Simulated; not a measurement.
## Deformation potentials of MgH2 (P4_2/mnm) by GW

Aim: how the gap of MgH2 (P4_2/mnm) follows strain, by a semilocal functional, a hybrid and G0W0.

Method: a semilocal functional, HSE06 and G0W0, plane waves, PAW.

### 1. Set-up

Symmetry: P4_2/mnm, No. 136, tetragonal system. Conventional cell: a = 4.517 Å, b = 4.517 Å, c = 3.021 Å, α = 90.00°, β = 90.00°, γ = 90.00°. Mg has 6 H at 1.95 Å nearest. Nearest to H lie 3 Mg at 1.95 Å. Farther neighbours are not listed.

The start is a cell from the Crystallography Open Database.

### 2. Unstrained: relaxing the ions

Gaps follow bond lengths, so the structure is brought to rest first.

This step: DFT, PBE, plane waves, PAW; PAW set soft_1.

Contents of input.yaml:

```yaml
crystal:
  lattice:
    - [4.5168, 0.0, 0.0]
    - [0.0, 4.5168, 0.0]
    - [0.0, 0.0, 3.0205]
  atoms:
    - { symbol: Mg, position: [0.0, 0.0, 0.0] }
    - { symbol: Mg, position: [0.5, 0.5, 0.5] }
    - { symbol: H, position: [0.306, 0.306, 0.0] }
    - { symbol: H, position: [0.194, 0.806, 0.5] }
    - { symbol: H, position: [0.694, 0.694, 0.0] }
    - { symbol: H, position: [0.806, 0.194, 0.5] }
kpoints:
  mp_grid: { grid: [4, 4, 6] }
hamiltonian:
  xc: pbe
  pseudopotentials: { kind: paw, paw: { folder: soft_1 } }
scf:
  occupations: { method: fermi_dirac, width: 0.02 }
relax:
  f_tol: 0.01
```

On the command line:

```
dft run input.yaml --threads 2 --pin off --max-ram 92160MiB --backend cuda --events-out ev --progress --plain --runs-dir out --devices 1 --max-vram 13GiB
```

Numbers of over 12 decimals in the logs are rounded to 6 here.

The program printed:

```text
GPUs: using 1 of 1 available (devices: 1).
Engine: dft, x86_64-unknown-linux-gnu
Pseudopotentials: kind: paw
Pseudopotential: Mg, paw, valence charge 10, recommended cutoff 420 eV (normal), soft_1/Mg.paw
Pseudopotential: H, paw, valence charge 1, recommended cutoff 420 eV (normal), soft_1/H.paw
Functional definition: PBE
  parameter kappa = 0.804
  parameter beta = 0.066725
  exchange = pbe_x(kappa = kappa, mu = beta*pi^2/3)
  correlation = pbe_c(beta = beta)
device memory: the entry about to start is reckoned to put 0.7 GiB on a device that reports 52.0 GiB free (of which the cap on the GPU budget leaves the run 13.0 GiB)
GPU FFT provider: cuFFT
GPU libraries: cuBLAS 13.8.2, cuFFT 12.4.0, cuSOLVER 12.3.4
Crystal: 6 atoms, lattice volume = 61.623 Å³
Basis set: ecut = 420 eV, 1195 PW (Γ), exchange–correlation on 64×64×48 points (8 copies of the dense FFT grid, shifted against one another)
Bands: 18, of which v1, the nominal top of the filled ones, is band 12 counted from 1 (11 counted from 0)
Symmetry: 16 space group operations
Space group: P42/mnm (ITA 136), of the structure as read, at distance tolerance 3.9e-5 Å
k-points: 24 of 96
Non-local potential: Mg, projectors of the file, l = 0: 3, l = 1: 2, l = 2: 1
Non-local potential: H, projectors of the file, l = 0: 2, l = 1: 1
PAW form: soft (Blöchl's): semilocal exchange-correlation on the pseudo side does not see the compensation charge
PAW one-centre angular grid: Mg, 110 points (default); XC on 64 Gauss nodes
PAW one-centre angular grid: H, 110 points (default); XC on 64 Gauss nodes
Initial density: superposition of atomic densities (chi_scale 0.1, normalization cell, long waves kept (reshape's long-wave potential 0.00 eV rms))
Initial wavefunctions: pseudopotential atomic-orbital guess
GPU buffer pool allocated for 24576 grid points (all kernels)
GPU transforms: local potential and band sums: pruned to the plane-wave sphere, on 32×32×24
Functional: x = pbe(κ = 0.804, μ = 0.219515), c = pbe(β = 0.066725)
SCF iter   1: F=—  HF=-3913.212380 eV  |F-HF|=—  |Δ(HF+E_count)|=         —  Δρ=7.79e-2  dr2=3.29e0  ethr=3.10e-3  ⟨swp⟩=6.0  Hψ=2258  notcnv=0
preconditioner: auto → none  [insulator: Δε(μ)=4.772 eV  Ē_g=10.535 eV  σ=0.020 eV  W_gap=1.00  n_scr=10 (ndim 8)  ℏωp=13.4 eV  f_vac=0.000  D(μ)=0.00/eV (n_scr^D=0)  ε∞_Penn≈2.6]
SCF iter   2: F=—  HF=-3912.267599 eV  |F-HF|=—  |Δ(HF+E_count)|=   9.45e-1  Δρ=2.50e-2  dr2=3.69e-1  ethr=3.10e-3  ⟨swp⟩=2.0  Hψ=816  notcnv=0  defer=48
SCF iter   3: F=—  HF=-3912.180329 eV  |F-HF|=—  |Δ(HF+E_count)|=   8.73e-2  Δρ=2.45e-3  dr2=1.41e-3  ethr=1.54e-3  ⟨swp⟩=2.0  Hψ=578  notcnv=0  defer=48
SCF iter   4: F=—  HF=-3912.182745 eV  |F-HF|=—  |Δ(HF+E_count)|=   2.42e-3  Δρ=3.55e-4  dr2=3.32e-5  ethr=5.89e-6  ⟨swp⟩=2.0  Hψ=624  notcnv=0  defer=48
SCF iter   5: F=-3912.182815 eV  HF=-3912.182815 eV  |F-HF|=1.38e-7  |Δ(HF+E_count)|=   7.00e-5  Δρ=1.72e-5  dr2=1.18e-7  ethr=1.04e-8  ⟨swp⟩=5.0  Hψ=1488  notcnv=0
SCF 1 converged in 5 iterations: F = -3912.182815 eV  dr2 = 1.18e-7
[...]
relax step   1: F+E_penalty+E_count = -3912.18281491 eV  Δ(F+E_penalty+E_count) = +0.000e0 eV  max|allowed force component| = 4.111e-2 eV/Å  Δτ_max = 0.0000 Å  (5 SCF iters, dr2 threshold 2.50e-6 eV, accepted)
[...]
relax step   2: F+E_penalty+E_count = -3912.18388897 eV  Δ(F+E_penalty+E_count) = -1.074e-3 eV  max|allowed force component| = 8.927e-3 eV/Å  Δτ_max = 0.0118 Å  (5 SCF iters, dr2 threshold 1.06e-7 eV, accepted)
[...]
relax step   3: F+E_penalty+E_count = -3912.18388897 eV  Δ(F+E_penalty+E_count) = -1.132e-10 eV  max|allowed force component| = 8.934e-3 eV/Å  Δτ_max = 0.0000 Å  (2 SCF iters, accepted)
SCF converged after 2 iterations
Free energy (F): -3912.183889 eV
Harris-Foulkes:  -3912.183889 eV  (|F-HF|=1.32e-10)
Internal energy: -3912.183889 eV  (E = F + TS)
E sigma→0 (E₀):  -3912.183889 eV
Fermi energy:    3.679366 eV
--- Per-component energies (eV) ---
  E_band       = -753.764195
  E_kinetic    = 195.845213
  E_local      = -3636.678329  (includes V_loc(G=0)·N_el)
  E_nonlocal   = 391.596990
  E_hartree    = 1250.847010
  E_xc         = -89.805779
  E_vxc        = -115.894808  (∫ρ·V_xc dr)
  E_paw        = -604.556824  (= ΣΔE_a)
  E_vpaw       = -90.322219  (= ΣTr[D̂ρ^β])
  E_aug_tail   = -0.005059  (compensation charges beyond the density's cutoff)
  E_ewald      = -1419.427111
  E_smearing   = -0.000000  (= −TS)
  E_closure    = -0.000000  (closes the sum)
  Σ components = -3912.183889   (vs F -3912.183889, Δ=0.00e0)
--- Forces (eV/Å), atoms counted from 1 ---
  atom   1  Mg     0.00000000    -0.00000000     0.00000000
  atom   2  Mg     0.00000000     0.00000000     0.00000000
  atom   3  H      0.00893362     0.00893362     0.00000000
  atom   4  H     -0.00893362     0.00893362     0.00000000
  atom   5  H     -0.00893362    -0.00893362     0.00000000
  atom   6  H      0.00893362    -0.00893362     0.00000000
  max |Σ_I F_I| component: 1.73e-18 eV/Å
--- Relaxed structure (3 steps of the walk, 3 accepted, 0 SCFs on fresh bases) ---
  F+E_penalty+E_count = -3912.18388897 eV   max|allowed force component| = 8.934e-3 eV/Å
  atoms:
    - { symbol: Mg, position: [1.2802009357486169e-19, 1.9203014036229267e-19, 0.0] }
    - { symbol: Mg, position: [0.5, 0.5, 0.5] }
    - { symbol: H, position: [0.304151, 0.304151, 0.0] }
    - { symbol: H, position: [0.195849, 0.804151, 0.5] }
    - { symbol: H, position: [0.695849, 0.695849, 0.0] }
    - { symbol: H, position: [0.804151, 0.195849, 0.5] }
```

Run time: 3.5 s. Hardware: 1 × NVIDIA H100 80GB HBM3 (shared by 6 runs) with 2 threads of AMD EPYC 7R13 (Zen 3), shared host; peak memory 0.92 GiB; 3.4 s of CPU time.

The steps of the relaxation:

```
step  energy less that of the first step (eV)  largest force component (eV/Å)
   1                                   0.0000                          0.0411
   2                                  -0.0011                          0.0089
   3                                  -0.0011                          0.0089
```

The run keeps the 16 symmetry operations that it works with, so distortions that break them were not tested.

The atoms that moved most (Å):

```
atom      dx      dy     dz  length
  H4   0.008  -0.008  0.000   0.012
  H6  -0.008   0.008  0.000   0.012
  H3  -0.008  -0.008  0.000   0.012
  H5   0.008   0.008  0.000   0.012
```

The relaxed structure:

```xyz
6
Lattice="4.5168 0.0000 0.0000 0.0000 4.5168 0.0000 0.0000 0.0000 3.0205" Properties=species:S:1:pos:R:3 pbc="T T T"
Mg    0.0000    0.0000    0.0000
Mg    2.2584    2.2584    1.5103
H     1.3738    1.3738    0.0000
H     0.8846    3.6322    1.5103
H     3.1430    3.1430    0.0000
H     3.6322    0.8846    1.5103
```

### 3. Unstrained: PBE

Contents of input.yaml:

```yaml
crystal:
  lattice:
    - [4.5168, 0.0, 0.0]
    - [0.0, 4.5168, 0.0]
    - [0.0, 0.0, 3.0205]
  atoms:
    - { symbol: Mg, position: [0.0, 0.0, 0.0] }
    - { symbol: Mg, position: [0.5, 0.5, 0.5] }
    - { symbol: H, position: [0.3041511013, 0.3041511013, 0.0] }
    - { symbol: H, position: [0.1958488987, 0.8041511013, 0.5] }
    - { symbol: H, position: [0.6958488987, 0.6958488987, 0.0] }
    - { symbol: H, position: [0.8041511013, 0.1958488987, 0.5] }
kpoints:
  mp_grid: { grid: [6, 6, 8] }
  band_path:
    path:
      - [0.0, 0.0, 0.0]
      - [0.0, 0.5, 0.0]
      - [0.5, 0.5, 0.0]
      - [0.0, 0.0, 0.5]
      - [0.0, 0.5, 0.5]
      - [0.5, 0.5, 0.5]
      - [0.1666666667, 0.1666666667, 0.125]
      - [0.4, 0.4, 0.5]
      - [0.35, 0.35, 0.5]
    npoints: 1
hamiltonian:
  xc: pbe
  pseudopotentials: { kind: paw, paw: { folder: soft_1 } }
scf:
  occupations: { method: fermi_dirac, width: 0.02 }
  n_extra_bands: 6
output:
  eigenvalues: true
  forces: true
  stress: true
  write_density: true
  write_potential: true
  elf: true
  volumetric_format: npy
```

The program printed:

```text
[...]
GPUs: using 1 of 1 available (devices: 1).
[...]
GPU FFT provider: cuFFT
GPU libraries: cuBLAS 13.8.2, cuFFT 12.4.0, cuSOLVER 12.3.4
Crystal: 6 atoms, lattice volume = 61.623 Å³
Basis set: ecut = 420 eV, 1195 PW (Γ), exchange–correlation on 64×64×48 points (8 copies of the dense FFT grid, shifted against one another)
Bands: 18, of which v1, the nominal top of the filled ones, is band 12 counted from 1 (11 counted from 0)
Symmetry: 16 space group operations
[...]
k-points: 50 of 288
[...]
GPU buffer pool allocated for 24576 grid points (all kernels)
[...]
SCF iter   1: F=—  HF=-3913.208489 eV  |F-HF|=—  |Δ(HF+E_count)|=         —  Δρ=7.78e-2  dr2=3.27e0  ethr=3.10e-3  ⟨swp⟩=6.0  Hψ=4672  notcnv=0
[...]
SCF iter   6: F=-3912.184600 eV  HF=-3912.184600 eV  |F-HF|=1.71e-10  |Δ(HF+E_count)|=   2.62e-7  Δρ=1.61e-6  dr2=8.87e-10  ethr=4.17e-10  ⟨swp⟩=13.4  Hψ=6600  notcnv=0
SCF 1 converged in 6 iterations: F = -3912.184600 eV  dr2 = 8.87e-10
[...]
NSCF: frozen V_eff on 9 k-points, pencils in batches of 32, up to order 80
SCF converged after 6 iterations
Free energy (F): -3912.184600 eV
[...]
Internal energy: -3912.184600 eV  (E = F + TS)
E sigma→0 (E₀):  -3912.184600 eV
Fermi energy:    3.667027 eV
[...]
--- Forces (eV/Å), atoms counted from 1 ---
  atom   1  Mg    -0.00000000     0.00000000     0.00000000
  atom   2  Mg    -0.00000000     0.00000000     0.00000000
  atom   3  H      0.00872938     0.00872938     0.00000000
  atom   4  H     -0.00872938     0.00872938     0.00000000
  atom   5  H     -0.00872938    -0.00872938     0.00000000
  atom   6  H      0.00872938    -0.00872938     0.00000000
  max |Σ_I F_I| component: 1.73e-18 eV/Å
--- Stress (GPa, compression-positive) ---
       -0.065617       0.000000       0.000000
        0.000000      -0.065617       0.000000
        0.000000       0.000000      -0.344465
  P = ⅓ Tr σ = -0.1586 GPa (-1.586 kbar)
--- Band table (eV; the first three rows and the last of 50) ---
  k-point 0: bands = [... 8 lower, -4.6480, 0.3200, 0.3200, 1.3344, 6.5003, 6.7601, 10.9140, 10.9140, ... 2 higher]
  k-point 1: bands = [... 8 lower, -4.4142, 0.4736, 0.4736, 1.3342, 6.7566, 6.8491, 10.5824, 11.0467, ... 2 higher]
  k-point 2: bands = [... 8 lower, -3.7261, 0.8925, 0.8925, 1.0983, 6.8597, 7.5252, 9.3140, 10.7498, ... 2 higher]
  k-point 49: bands = [... 8 lower, -0.1098, -0.1098, 0.8191, 0.8191, 5.6011, 5.6011, 5.9411, 5.9411, ... 2 higher]
```

Wall time 3.8 s (1 × NVIDIA H100 80GB HBM3 (shared by 6 runs) with 2 threads); peak memory 0.9 GiB.

This step gave:

| Item | Value |
| --- | --- |
| pressure | -0.1586 GPa |
| gap | 3.703 eV |
| valence top at | k = (0.167, 0.167, 0.125) |
| conduction bottom at | k = (0.400, 0.400, 0.500) |
| least direct gap | 4.541 eV |

The gap is indirect, with the least direct gap 0.84 eV higher.

### 4. Unstrained: G0W0

Now the one-shot GW correction: screening in the RPA, then the self-energy of the levels asked for. This step takes PAW set soft_1 files.

This step: G0W0 on PBE, plane waves, PAW; PAW set soft_1.

input.yaml, the sections that differ from step 3:

```yaml
kpoints:
  mp_grid: { grid: [4, 4, 6] }
scf:
  occupations: { method: fixed }
gw:
  n_empty_bands: 231
  ecut_chi: 140
  qp_bands: [v2, c2]
  qp_kpoints: band_edges
  screening: { model: contour_deformation }
# crystal, hamiltonian: as in step 3
# output: removed
```

The program printed:

```text
GPUs: using 1 of 1 available (devices: 1).
[...]
GPU FFT provider: cuFFT
GPU libraries: cuBLAS 13.8.2, cuFFT 12.4.0, cuSOLVER 12.3.4
Crystal: 6 atoms, lattice volume = 61.623 Å³
Basis set: ecut = 420 eV, 1195 PW (Γ)
Bands: 18, of which v1, the nominal top of the filled ones, is band 12 counted from 1 (11 counted from 0)
Symmetry: 16 space group operations
[...]
k-points: 24 of 96
[...]
GPU buffer pool allocated for 24576 grid points (all kernels)
[...]
SCF iter   1: F=—  HF=-3913.209395 eV  |F-HF|=—  |Δ(HF+E_count)|=         —  Δρ=7.78e-2  dr2=3.27e0  ethr=3.10e-3  ⟨swp⟩=4.8  Hψ=1908  notcnv=0  defer=72
[...]
SCF iter   6: F=-3912.183907 eV  HF=-3912.183907 eV  |F-HF|=3.56e-10  |Δ(HF+E_count)|=   2.81e-7  Δρ=1.56e-6  dr2=8.13e-10  ethr=4.17e-10  ⟨swp⟩=8.3  Hψ=2038  notcnv=0
SCF 1 converged in 6 iterations: F = -3912.183907 eV  dr2 = 8.13e-10
[...]
NSCF: frozen V_eff on 24 k-points
G₀W₀ screening: q 1/24
[... further progress lines ...]
SCF converged after 6 iterations
Free energy (F): -3912.183907 eV
[...]
Internal energy: -3912.183907 eV  (E = F + TS)
E sigma→0 (E₀):  -3912.183907 eV
Fermi energy:    1.733686 eV
[...]
--- Band table (eV; the first three rows and the last of 24) ---
  k-point 0: bands = [... 8 lower, -4.6477, 0.3202, 0.3202, 1.3347, 6.5006, 6.7603, 10.9141, 10.9141, ... 2 higher]
  k-point 1: bands = [... 8 lower, -4.2336, 0.5888, 0.5888, 1.3067, 6.8845, 6.9562, 9.9361, 11.1019, ... 2 higher]
  k-point 2: bands = [... 8 lower, -3.0357, 0.5672, 1.2461, 1.2461, 6.8780, 8.3223, 9.5478, 9.7107, ... 2 higher]
  k-point 23: bands = [... 8 lower, -0.1095, -0.1095, 0.8194, 0.8194, 5.6012, 5.6012, 5.9412, 5.9412, ... 2 higher]
--- G₀W₀: contour deformation, 6 samples at zero and on the imaginary axis and 1 off it, 96 q-points, 231 empty bands' worth ---
  eigenvalues of the whole cell's RPA ε∞ on this k-mesh (on a slab, of 1 + 4πα/V) = 3.6541, 3.6541, 3.6718; static W/v taken at q = 0 is 0.273225
  bands read: the sum over 243 bands ends inside a degenerate multiplet in 14 slots, whose members it reads at an even weight; the widest, k=3: bands 243 to 244 (counted from 1) at 1/2 each
  gw.qp_kpoints: band_edges: 17 of 24 stored k-points solved, in 1 pass; an edge of the gap read off the rows below is read off those points alone
    valence top: of the k-points left out ik 18 came nearest to being solved in a further pass, in band 12 (counted from 1, as in the quasiparticle table): it holds the edge there only if its correction is more favourable than any solved in that band by at least 0.752 eV; those differ by 0.144 eV
    conduction bottom: of the k-points left out ik 18 came nearest to being solved in a further pass, in band 13 (counted from 1, as in the quasiparticle table): it holds the edge there only if its correction is more favourable than any solved in that band by at least 0.733 eV; those differ by 0.362 eV
    ik  band        ε_KS         Σx   Σc(E_QP)       V_xc       Z   E_QP_lin       E_QP  E_QP is
     0    11      0.3202   -15.4200     2.6667   -11.2560  0.7517    -1.2204    -1.1771  root
     0    12      1.3347   -15.0165     2.0876   -11.5877  0.7650    -0.0342    -0.0065  root
     0    13      6.5006    -2.9046    -3.5609    -6.8280  0.8188     6.8645     6.8631  root
     0    14      6.7603    -6.0198    -3.6565   -10.2824  0.8020     7.3704     7.3665  root
     1    11      0.5888   -15.3655     2.5600   -11.3210  0.7551    -0.9358    -0.8956  root
     1    12      1.3067   -15.2080     2.1787   -11.6534  0.7638    -0.0987    -0.0691  root
     1    13      6.8845    -5.9746    -3.7691   -10.4115  0.8036     7.5573     7.5523  root
     1    14      6.9562    -2.8188    -3.6366    -6.8295  0.8167     7.3319     7.3303  root
[...]
23    11      0.8194   -15.0659     2.4566   -11.1240  0.7586    -0.7040    -0.6658  root
    23    12      0.8194   -15.0659     2.4566   -11.1240  0.7586    -0.7040    -0.6658  root
    23    13      5.6012    -5.2793    -3.6342    -9.5194  0.8116     6.2109     6.2071  root
    23    14      5.6012    -5.2793    -3.6342    -9.5194  0.8116     6.2109     6.2071  root
```

Elapsed: 18 s, on 1 × NVIDIA H100 80GB HBM3 (shared by 6 runs) with 2 threads; peak memory 1.3 GiB; 26 s of CPU time.

Numbers from this step:

* bands summed: 243
* RPA ε∞ on this mesh (eigenvalues): 3.654, 3.654, 3.672
* plane waves in the screening matrix: 233
* q-points in the mesh: 96
* G0W0 gap on the mesh: 5.887 eV
* k of the valence top: 0, 0.25, 0
* k of the conduction bottom: -0.5, -0.5, -0.5
* starting gap on the mesh: 3.868 eV
* Z at the valence top: 0.7666
* Z at the conduction bottom: 0.8116
* least direct G0W0 gap on the computed points: 6.694 eV

The gap on the mesh goes from 3.87 eV to 5.89 eV, a correction of +2.02 eV. Between the two edge states, bare exchange in place of the xc potential would open the gap by 7.80 eV, and correlation takes back 5.78 eV. The start differs from the 3.70 eV found before because this mesh misses an edge.

### 5. Unstrained: HSE06

HSE06 mixes in a quarter of exact exchange at short range. Exchange couples all pairs of k points, which makes a full band path dear, so levels are read on the mesh and at chosen points.

This step: DFT, HSE06, plane waves, PAW; PAW set soft_1.

Changes to input.yaml since step 4:

```diff
@@ -13,5 +13,17 @@
 kpoints:
-  mp_grid: { grid: [4, 4, 6] }
+  mp_grid: { grid: [4, 4, 4] }
+  band_path:
+    path:
+      - [0.0, 0.0, 0.0]
+      - [0.0, 0.5, 0.0]
+      - [0.5, 0.5, 0.0]
+      - [0.0, 0.0, 0.5]
+      - [0.0, 0.5, 0.5]
+      - [0.5, 0.5, 0.5]
+      - [0.1666666667, 0.1666666667, 0.125]
+      - [0.4, 0.4, 0.5]
+      - [0.35, 0.35, 0.5]
+    npoints: 1
 hamiltonian:
-  xc: pbe
+  xc: hse06
   pseudopotentials: { kind: paw, paw: { folder: soft_1 } }
@@ -19,7 +31,4 @@
   occupations: { method: fixed }
-gw:
-  n_empty_bands: 231
-  ecut_chi: 140
-  qp_bands: [v2, c2]
-  qp_kpoints: band_edges
-  screening: { model: contour_deformation }
+  n_extra_bands: 6
+output:
+  eigenvalues: true
```

The program printed:

```text
[...]
GPUs: using 1 of 1 available (devices: 1).
[...]
davidson cushion auto → on  (no smearing: the cushion is to keep the highest requested band from converging to the state above it; pin scf.eigensolver.cushion to override)
[...]
GPU FFT provider: cuFFT
GPU libraries: cuBLAS 13.8.2, cuFFT 12.4.0, cuSOLVER 12.3.4
Crystal: 6 atoms, lattice volume = 61.623 Å³
Basis set: ecut = 420 eV, 1195 PW (Γ)
Bands: 18, of which v1, the nominal top of the filled ones, is band 12 counted from 1 (11 counted from 0)
Symmetry: 16 space group operations
[...]
k-points: 18 of 64
[...]
GPU buffer pool allocated for 24576 grid points (all kernels)
[...]
SCF iter   1: F=—  HF=-3913.200586 eV  |F-HF|=—  |Δ(HF+E_count)|=         —  Δρ=7.82e-2  dr2=3.29e0  ethr=1.00e-1  ⟨swp⟩=7.0  Hψ=1166  notcnv=0
[...]
hybrid outer 2: dexx = +1.345e-7 eV, tail = 9.75e-8 eV, Δε = 1.38e-3 eV (about 1.44e-4 eV left of the loop's levels)
[...]
hybrid SCF converged: 2 outer / 8 inner (+3 warm-up), last move |dexx| = 1.35e-7 eV, tail = 9.75e-8 eV
Stability not checked: this state was not tested for a lower state beside it, because the functional holds exact exchange (a hybrid, or Hartree-Fock), whose exchange loop this test does not read (fock_operator; see scf.lower_state_search)
Free energy (F): -3913.071941 eV
Frozen-core exchange: fock
[...]
Internal energy: -3913.071941 eV  (E = F + TS)
E sigma→0 (E₀):  -3913.071941 eV
Fermi energy:    0.984219 eV
[...]
--- Band table (eV; the first three rows and the last of 18) ---
  k-point 0: bands = [... 8 lower, -6.0389, -0.5805, -0.5805, 0.6071, 6.7577, 7.1518, 11.4696, 11.4696, ... 2 higher]
  k-point 1: bands = [... 8 lower, -5.0110, 0.0567, 0.0567, 0.3013, 7.3253, 7.8262, 9.7921, 11.2888, ... 2 higher]
  k-point 2: bands = [... 8 lower, -2.2511, -2.2511, 0.9071, 0.9071, 8.5706, 8.5706, 9.0055, 9.0055, ... 2 higher]
  k-point 17: bands = [... 8 lower, -1.0494, -1.0494, -0.0319, -0.0319, 5.9666, 5.9666, 6.2238, 6.2238, ... 2 higher]
```

Elapsed: 23 s, on 1 × NVIDIA H100 80GB HBM3 (shared by 6 runs) with 2 threads; peak memory 1.3 GiB; 26 s of CPU time.

This step gave:

| Quantity | Value |
| --- | --- |
| gap | 4.793 eV |
| valence top at | k = (0.167, 0.167, 0.125) |
| conduction bottom at | k = (0.400, 0.400, 0.500) |
| least direct gap | 5.713 eV |
| exact-exchange fraction | 0.25 |

The gap stands +1.09 eV against PBE.

(Continued in part 2 of 4.)

[Paths, hosts, dates, memory and timing lines, banners, echoed tables and standing remarks are left out of the program output.]

[Logs are printed without paths, hosts, clocks, repeated set-up lines and the standing remarks that a program may print on its own settings, such as how far it seeks lower states.]

[Runs of the session that timed out or met a known fault of the program may be left out.]

[Cells called generated may have been cut or substituted from an entry of the Crystallography Open Database or the Materials Project.]

[Hosts, paths, dates, database ids (printed as entryN), source tags and the programs' standing remarks are cut or masked in the printed files.]
